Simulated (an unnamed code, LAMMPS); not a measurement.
# Which site? a vacancy of O in glassy 65SiO2-8Al2O3-28SrO (mol %) (115 atoms), part 2 of 4

Aim: make a vacancy of O at several sites of glassy 65SiO2-8Al2O3-28SrO (mol %) (115 atoms), relax each, and compare their energies.

unnamed code; Kohn-Sham DFT, LDA, PAW (set soft_2), plane waves.

The cell: 26 Si, 6 Al, 11 Sr and 72 O. The quench rate of 20 K/ps is orders of magnitude faster than experiment. The starting topology of bonds comes from the classical model. The Brillouin zone is sampled at Γ only, in a cell whose shortest periodic width is 12 Å.

So far. Step 2 (Single point at the start): The r.m.s. force at the start is 1.2 eV/Å.

## (3) Relaxation

With the cell held, the atoms are moved downhill towards a nearby minimum.

File input.yaml:

```yaml
crystal:
  lattice:
    - [11.76629, 0.0, 0.0]
    - [0.0, 11.76629, 0.0]
    - [0.0, 0.0, 11.76629]
  atoms:
    [... the 115 atom lines of step 2 ...]
kpoints:
  mp_grid: { grid: [1, 1, 1] }
hamiltonian:
  xc: lda
scf:
  occupations: { method: fixed }
output:
  forces: true
relax:
  f_tol: 0.05
  max_steps: 120
```

Started as:

```console
$ dft run input.yaml --threads 4 --pin off --max-ram 8192MiB --backend cpu --events-out ev --progress --plain --runs-dir out
```

Numbers of over 12 decimals in the logs are rounded to 6 here.

Log:

```text
[...]
Crystal: 115 atoms, lattice volume = 1628.991 Å³
Basis set: ecut = 420 eV, 31799 PW (Γ)
Bands: 447, of which v1, the nominal top of the filled ones, is band 332 counted from 1 (331 counted from 0)
Symmetry: 1 space group operations
[...]
k-points: 1
[...]
SCF iter   1: F=—  HF=-96912.529850 eV  |F-HF|=—  |Δ(HF+E_count)|=         —  Δρ=1.33e-2  dr2=2.68e0  ethr=1.77e-3  ⟨swp⟩=7.0  Hψ=1578  notcnv=0  defer=113
[...]
SCF iter   7: F=-96911.773438 eV  HF=-96911.773439 eV  |F-HF|=2.39e-7  |Δ(HF+E_count)|=   1.07e-5  Δρ=2.18e-5  dr2=8.96e-6  ethr=9.41e-9  ⟨swp⟩=3.0  Hψ=1404  notcnv=0
SCF 1 converged in 7 iterations: F = -96911.773438 eV  dr2 = 8.96e-6
[...]
relax step   1: F+E_penalty+E_count = -96911.77343841 eV  Δ(F+E_penalty+E_count) = +0.000e0 eV  max|allowed force component| = 4.596e0 eV/Å  Δτ_max = 0.0000 Å  (7 SCF iters, dr2 threshold 6.25e-5 eV, accepted)
[... from here on, the SCF cycles and remarks between the steps are left out ...]
relax step   2: F+E_penalty+E_count = -96916.45948921 eV  Δ(F+E_penalty+E_count) = -4.686e0 eV  max|allowed force component| = 2.931e0 eV/Å  Δτ_max = 0.1949 Å  (7 SCF iters, dr2 threshold 1.00e-4 eV, accepted)
relax step   3: F+E_penalty+E_count = -96918.90033802 eV  Δ(F+E_penalty+E_count) = -2.441e0 eV  max|allowed force component| = 1.428e0 eV/Å  Δτ_max = 0.1951 Å  (7 SCF iters, dr2 threshold 1.00e-4 eV, accepted)
relax step   4: F+E_penalty+E_count = -96919.86278881 eV  Δ(F+E_penalty+E_count) = -9.625e-1 eV  max|allowed force component| = 5.909e-1 eV/Å  Δτ_max = 0.1950 Å  (6 SCF iters, dr2 threshold 1.00e-4 eV, accepted)
relax step   5: F+E_penalty+E_count = -96920.47906213 eV  Δ(F+E_penalty+E_count) = -6.163e-1 eV  max|allowed force component| = 4.161e-1 eV/Å  Δτ_max = 0.2000 Å  (7 SCF iters, dr2 threshold 5.98e-5 eV, accepted)
relax step   6: F+E_penalty+E_count = -96920.76631970 eV  Δ(F+E_penalty+E_count) = -2.873e-1 eV  max|allowed force component| = 9.057e-1 eV/Å  Δτ_max = 0.1959 Å  (7 SCF iters, dr2 threshold 2.97e-5 eV, accepted)
relax step   7: F+E_penalty+E_count = -96920.96530097 eV  Δ(F+E_penalty+E_count) = -1.990e-1 eV  max|allowed force component| = 2.631e-1 eV/Å  Δτ_max = 0.2000 Å  (6 SCF iters, dr2 threshold 1.00e-4 eV, accepted)
relax step   8: F+E_penalty+E_count = -96921.06469773 eV  Δ(F+E_penalty+E_count) = -9.940e-2 eV  max|allowed force component| = 1.644e-1 eV/Å  Δτ_max = 0.2000 Å  (8 SCF iters, dr2 threshold 5.84e-6 eV, accepted)
relax step   9: F+E_penalty+E_count = -96921.09038823 eV  Δ(F+E_penalty+E_count) = -2.569e-2 eV  max|allowed force component| = 1.608e-1 eV/Å  Δτ_max = 0.1094 Å  (9 SCF iters, accepted)
relax step  10: F+E_penalty+E_count = -96921.13004922 eV  Δ(F+E_penalty+E_count) = -3.966e-2 eV  max|allowed force component| = 1.877e-1 eV/Å  Δτ_max = 0.2000 Å  (7 SCF iters, dr2 threshold 1.01e-5 eV, accepted)
relax step  11: F+E_penalty+E_count = -96921.14257465 eV  Δ(F+E_penalty+E_count) = -1.253e-2 eV  max|allowed force component| = 9.345e-2 eV/Å  Δτ_max = 0.0314 Å  (5 SCF iters, dr2 threshold 3.37e-5 eV, accepted)
relax step  12: F+E_penalty+E_count = -96921.14968953 eV  Δ(F+E_penalty+E_count) = -7.115e-3 eV  max|allowed force component| = 6.203e-2 eV/Å  Δτ_max = 0.0161 Å  (8 SCF iters, accepted)
relax step  13: F+E_penalty+E_count = -96921.15353072 eV  Δ(F+E_penalty+E_count) = -3.841e-3 eV  max|allowed force component| = 1.003e-1 eV/Å  Δτ_max = 0.2000 Å  (10 SCF iters, accepted)
relax step  14: F+E_penalty+E_count = -96921.16406354 eV  Δ(F+E_penalty+E_count) = -1.053e-2 eV  max|allowed force component| = 5.030e-2 eV/Å  Δτ_max = 0.0603 Å  (7 SCF iters, dr2 threshold 4.43e-6 eV, accepted)
relax step  15: F+E_penalty+E_count = -96921.17327821 eV  Δ(F+E_penalty+E_count) = -9.215e-3 eV  max|allowed force component| = 9.941e-2 eV/Å  Δτ_max = 0.1444 Å  (10 SCF iters, accepted)
relax step  16: F+E_penalty+E_count = -96921.18960483 eV  Δ(F+E_penalty+E_count) = -1.633e-2 eV  max|allowed force component| = 1.150e-1 eV/Å  Δτ_max = 0.0931 Å  (9 SCF iters, accepted)
relax step  17: F+E_penalty+E_count = -96921.21336862 eV  Δ(F+E_penalty+E_count) = -2.376e-2 eV  max|allowed force component| = 1.956e-1 eV/Å  Δτ_max = 0.1948 Å  (7 SCF iters, dr2 threshold 1.32e-5 eV, accepted)
relax step  18: F+E_penalty+E_count = -96921.22992397 eV  Δ(F+E_penalty+E_count) = -1.656e-2 eV  max|allowed force component| = 2.434e-1 eV/Å  Δτ_max = 0.0598 Å  (6 SCF iters, dr2 threshold 3.83e-5 eV, accepted)
relax step  19: F+E_penalty+E_count = -96921.30107620 eV  Δ(F+E_penalty+E_count) = -7.115e-2 eV  max|allowed force component| = 1.446e-1 eV/Å  Δτ_max = 0.2000 Å  (7 SCF iters, dr2 threshold 5.93e-5 eV, accepted)
relax step  20: F+E_penalty+E_count = -96921.32023220 eV  Δ(F+E_penalty+E_count) = -1.916e-2 eV  max|allowed force component| = 1.923e-1 eV/Å  Δτ_max = 0.1271 Å  (7 SCF iters, dr2 threshold 7.38e-6 eV, accepted)
relax step  21: F+E_penalty+E_count = -96921.32768876 eV  Δ(F+E_penalty+E_count) = -7.457e-3 eV  max|allowed force component| = 2.835e-1 eV/Å  Δτ_max = 0.2000 Å  (8 SCF iters, dr2 threshold 1.30e-5 eV, accepted)
relax step  22: F+E_penalty+E_count = -96921.36257465 eV  Δ(F+E_penalty+E_count) = -3.489e-2 eV  max|allowed force component| = 9.977e-2 eV/Å  Δτ_max = 0.0518 Å  (5 SCF iters, dr2 threshold 8.04e-5 eV, accepted)
relax step  23: F+E_penalty+E_count = -96921.39269572 eV  Δ(F+E_penalty+E_count) = -3.012e-2 eV  max|allowed force component| = 1.089e-1 eV/Å  Δτ_max = 0.2000 Å  (10 SCF iters, accepted)
relax step  24: F+E_penalty+E_count = -96921.39894530 eV  Δ(F+E_penalty+E_count) = -6.250e-3 eV  max|allowed force component| = 7.325e-2 eV/Å  Δτ_max = 0.0316 Å  (8 SCF iters, accepted)
relax step  25: F+E_penalty+E_count = -96921.38839977 eV  Δ(F+E_penalty+E_count) = +1.055e-2 eV  max|allowed force component| = 1.505e-1 eV/Å  Δτ_max = 0.2000 Å  (10 SCF iters, rejected (line search))
relax step  26: F+E_penalty+E_count = -96921.40593161 eV  Δ(F+E_penalty+E_count) = -6.986e-3 eV  max|allowed force component| = 5.233e-2 eV/Å  Δτ_max = 0.0654 Å  (9 SCF iters, accepted)
relax step  27: F+E_penalty+E_count = -96921.40690937 eV  Δ(F+E_penalty+E_count) = -9.778e-4 eV  max|allowed force component| = 1.249e-1 eV/Å  Δτ_max = 0.1000 Å  (9 SCF iters, accepted)
relax step  28: F+E_penalty+E_count = -96921.41011696 eV  Δ(F+E_penalty+E_count) = -3.208e-3 eV  max|allowed force component| = 5.193e-2 eV/Å  Δτ_max = 0.0203 Å  (5 SCF iters, dr2 threshold 7.97e-6 eV, accepted)
relax step  29: F+E_penalty+E_count = -96921.41281309 eV  Δ(F+E_penalty+E_count) = -2.696e-3 eV  max|allowed force component| = 1.852e-1 eV/Å  Δτ_max = 0.2000 Å  (10 SCF iters, accepted)
relax step  30: F+E_penalty+E_count = -96921.39760656 eV  Δ(F+E_penalty+E_count) = +1.521e-2 eV  max|allowed force component| = 4.976e-1 eV/Å  Δτ_max = 0.1659 Å  (7 SCF iters, dr2 threshold 5.92e-6 eV, rejected (line search))
relax step  31: F+E_penalty+E_count = -96921.40616961 eV  Δ(F+E_penalty+E_count) = +6.643e-3 eV  max|allowed force component| = 1.655e-1 eV/Å  Δτ_max = 0.0829 Å  (9 SCF iters, rejected (line search))
relax step  32: F+E_penalty+E_count = -96921.41050272 eV  Δ(F+E_penalty+E_count) = +2.310e-3 eV  max|allowed force component| = 3.340e-1 eV/Å  Δτ_max = 0.0415 Å  (9 SCF iters, rejected (line search))
relax step  33: F+E_penalty+E_count = -96921.42159862 eV  Δ(F+E_penalty+E_count) = -8.786e-3 eV  max|allowed force component| = 6.659e-2 eV/Å  Δτ_max = 0.0202 Å  (8 SCF iters, accepted)
relax step  34: F+E_penalty+E_count = -96921.42467654 eV  Δ(F+E_penalty+E_count) = -3.078e-3 eV  max|allowed force component| = 1.574e-2 eV/Å  Δτ_max = 0.0315 Å  (8 SCF iters, accepted)
SCF converged after 8 iterations
Free energy (F): -96921.424677 eV
[...]
Internal energy: -96921.424677 eV  (E = F + TS)
E sigma→0 (E₀):  -96921.424677 eV
Fermi energy:    4.115543 eV
[...]
Σ components = -96921.424677   (vs F -96921.424677, Δ=0.00e0)
--- Forces (eV/Å), atoms counted from 1 ---
  atom   1  Si    -0.00038327    -0.00262785     0.00255490
  atom   2  Si     0.00566653    -0.00020470     0.00225620
  atom   3  Si    -0.00228139    -0.00459950    -0.00187994
  atom   4  Si    -0.00488878    -0.00098084    -0.00159248
[...]
atom 115  O     -0.00128311     0.00256939     0.00046321
  max |Σ_I F_I| component: 3.52e-4 eV/Å
--- Relaxed structure (34 steps of the walk, 30 accepted, 0 SCFs on fresh bases) ---
  F+E_penalty+E_count = -96921.42467654 eV   max|allowed force component| = 1.574e-2 eV/Å
  atoms:
    - { symbol: Si, position: [0.379966, 0.847202, 0.314785] }
    - { symbol: Si, position: [0.010085, 0.716447, 0.917703] }
    - { symbol: Si, position: [0.383245, 0.259643, 0.275298] }
    - { symbol: Si, position: [0.536654, 0.450629, 0.554242] }
[...]
- { symbol: O, position: [0.407011, 0.572417, 0.240946] }
```

Wall time 6.4 min (4 threads of Intel Xeon Platinum 8259CL at 2.50GHz (Skylake/Cascade Lake), shared host); peak memory 1.9 GiB.

The relaxation converged after 34 steps, 9.65 eV below its start, with a largest force component of 0.016 eV/Å.

## (4) Single point at the relaxed geometry

One more single point at the end of the walk gives the fuller output and checks the residual forces.

File input.yaml:

```yaml
crystal:
  lattice:
    - [11.76629, 0.0, 0.0]
    - [0.0, 11.76629, 0.0]
    - [0.0, 0.0, 11.76629]
  atoms:
    - { symbol: Si, position: [0.37997, 0.8472, 0.31479] }
    - { symbol: Si, position: [0.01009, 0.71645, 0.9177] }
    - { symbol: Si, position: [0.38324, 0.25964, 0.2753] }
    - { symbol: Si, position: [0.53665, 0.45063, 0.55424] }
    - { symbol: Si, position: [0.15315, 0.51623, 0.03857] }
    - { symbol: Si, position: [0.76976, 0.41677, 0.45863] }
    [... 103 atom lines left out ...]
    - { symbol: O, position: [0.31337, 0.86345, 0.96979] }
    - { symbol: O, position: [0.2422, 0.48341, 0.94062] }
    - { symbol: O, position: [0.36633, 0.08723, 0.58329] }
    - { symbol: O, position: [0.70178, 0.67992, 0.75275] }
    - { symbol: O, position: [0.7277, 0.9944, 0.34607] }
    - { symbol: O, position: [0.40701, 0.57242, 0.24095] }
kpoints:
  mp_grid: { grid: [1, 1, 1] }
hamiltonian:
  xc: lda
scf:
  occupations: { method: fixed }
output:
  forces: true
  stress: true
  populations: true
  dos:
    method: { smearing: { sigma: 0.08 } }
    de: 0.1
    projected: { site_lists: { Al: [Al], O: [O], Si: [Si], Sr: [Sr] } }
  eigenvalues: true
  write_density: true
  write_potential: true
  volumetric_format: npy
  elf: true
```

Log:

```text
[...]
Crystal: 115 atoms, lattice volume = 1628.991 Å³
Basis set: ecut = 420 eV, 31799 PW (Γ)
Bands: 447, of which v1, the nominal top of the filled ones, is band 332 counted from 1 (331 counted from 0)
Symmetry: 1 space group operations
[...]
k-points: 1
[...]
SCF iter   1: F=—  HF=-96922.191354 eV  |F-HF|=—  |Δ(HF+E_count)|=         —  Δρ=1.34e-2  dr2=2.70e0  ethr=1.77e-3  ⟨swp⟩=6.0  Hψ=1763  notcnv=0  defer=110
[...]
SCF iter  10: F=-96921.424674 eV  HF=-96921.424674 eV  |F-HF|=6.70e-8  |Δ(HF+E_count)|=   5.14e-8  Δρ=1.32e-6  dr2=5.29e-8  ethr=1.51e-11  ⟨swp⟩=22.0  Hψ=4836  notcnv=0
SCF 1 converged in 10 iterations: F = -96921.424674 eV  dr2 = 5.29e-8
[...]
SCF converged after 10 iterations
Free energy (F): -96921.424674 eV
[...]
Internal energy: -96921.424674 eV  (E = F + TS)
E sigma→0 (E₀):  -96921.424674 eV
Fermi energy:    4.115148 eV
[...]
--- Forces (eV/Å), atoms counted from 1 ---
  atom   1  Si    -0.00214014    -0.00227362     0.00026649
  atom   2  Si     0.00317484    -0.00406196     0.00296493
  atom   3  Si     0.00100957    -0.00200551    -0.00255785
  atom   4  Si    -0.00383438    -0.00235186    -0.00127438
  atom   5  Si     0.00284790     0.00247343     0.00177087
  atom   6  Si     0.00670882     0.00597737    -0.00728613
  atom   7  Si     0.00928063     0.00842507     0.00361472
  atom   8  Si     0.00950508     0.00268249     0.00898913
  atom   9  Si    -0.01393814    -0.00442943    -0.00093980
  atom  10  Si     0.00225334    -0.00488640    -0.00219262
  atom  11  Si     0.00174465    -0.00356097    -0.00135178
  atom  12  Si     0.00286534     0.00168899    -0.00076800
  atom  13  Si    -0.00111396    -0.00255353    -0.00052864
  atom  14  Si     0.00711999     0.00718093     0.00785642
[...]
atom 114  O     -0.00146057     0.00467310    -0.00505872
  atom 115  O     -0.00079280     0.00276932     0.00015466
  max |Σ_I F_I| component: 2.56e-4 eV/Å
--- Stress (GPa, compression-positive) ---
       -3.105515      -0.227883      -1.221020
       -0.227882      -4.857643      -0.081587
       -1.221020      -0.081587      -3.485384
  P = ⅓ Tr σ = -3.8162 GPa (-38.162 kbar)
--- Band table (eV) ---
[...]
--- Löwdin populations: 115 sites ---
  site symbol       q [e]
     0     Si      2.3836
     1     Si      2.2618
     2     Si      2.4353
[...]
114      O      6.7679
  spilling = 0.013467 (of n_electrons = 664.000000)
```

Run time: 27 s. Hardware: 4 threads; peak memory 2.2 GiB; 100 s of CPU time.

The run gave:

- free energy: -96921.4247 eV
- free energy per atom: -842.7950 eV/atom
- SCF cycles: 10
- pressure: -3.816 GPa
- r.m.s. force component: 0.00415 eV/Å
- longest force: 0.01692 eV/Å
- Fermi energy: 4.115 eV
- gap (highest filled to lowest empty level): 3.444 eV
- spilling of the projection: 0.01347

[end of part 2 of 4]

[Logs are printed without paths, hosts, clocks, repeated set-up lines and the standing remarks that a program may print on its own settings, such as how far it seeks lower states.]

[Hosts, paths, dates, database ids (printed as entryN), source tags and the programs' standing remarks are cut or masked in the printed files.]
